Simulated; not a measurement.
Computed results, one entry a study. Some values are withheld and marked by numbers in brackets.

```
The Hf2NOS MXene monolayer between two gates
1.0
     3.28925    0.00000    0.00000
    -1.64463    2.84858    0.00000
     0.00000    0.00000   40.77053
S Hf N O
1 2 1 1
Direct
  0.33333 0.66667 0.43659
  0.66667 0.33333 0.47558
  0.33333 0.66667 0.54004
  0.00000 0.00000 0.50869
  0.66667 0.33333 0.56341
# method: plane-wave DFT, PBE-D3(BJ), built-in PAW (and 1 further level or step)
# program: unnamed code
# settings of one run: cutoff 420 eV, 54×54×1 k-mesh, Fermi-Dirac occupations, smearing width 0.02585 eV, 1 layers, stack Hf2NOS MXene monolayer, gates two, alike, added electrons 0, PAW set soft 2, distance from the layer to a gate 5 Å
# cost: 13 runs, 42 min in all on 4 threads of Arm Neoverse V1, shared host (the runs of this entry)
# notes: The program’s warnings: xc potential rough in thin density. The first relaxation ran with spin and lost its moment, and the later runs have none; other magnetic states were not tried. Spin-orbit coupling is left out, which matters for the bands of elements this heavy. The MXene’s terminations sit over the metal atoms of its far layer; the site over carbon or nitrogen, which some compounds prefer, was not run.
# gap with uncharged gates: none
# gate voltage at 11×10¹³ holes per cm²: [1]
# gate voltage at 6×10¹³ electrons per cm²: +2.32 V
# total capacitance near 9×10¹³ holes per cm²: 4.06 µF/cm²
```

Fill in the bracketed values.

[1] gate voltage at 11×10¹³ holes per cm² (Hf2NOS MXene monolayer): -4.32 V. Putting 11×10¹³ holes per cm² on the layer takes -4.32 V on the gates; how far the Fermi level moves against the bands is taken for single layers without spin and with an even electron count alone.

[Logs are printed without paths, hosts, clocks, repeated set-up lines and the standing remarks that a program may print on its own settings, such as how far it seeks lower states.]

[Hosts, paths, dates, database ids (printed as entryN), source tags and the programs' standing remarks are cut or masked in the printed files.]

[Maps of the electrostatic potential energy from the program leave out the sawtooth potential of an applied field or a dipole correction, so their vacuum need not be flat; planar profiles and work functions include it.]
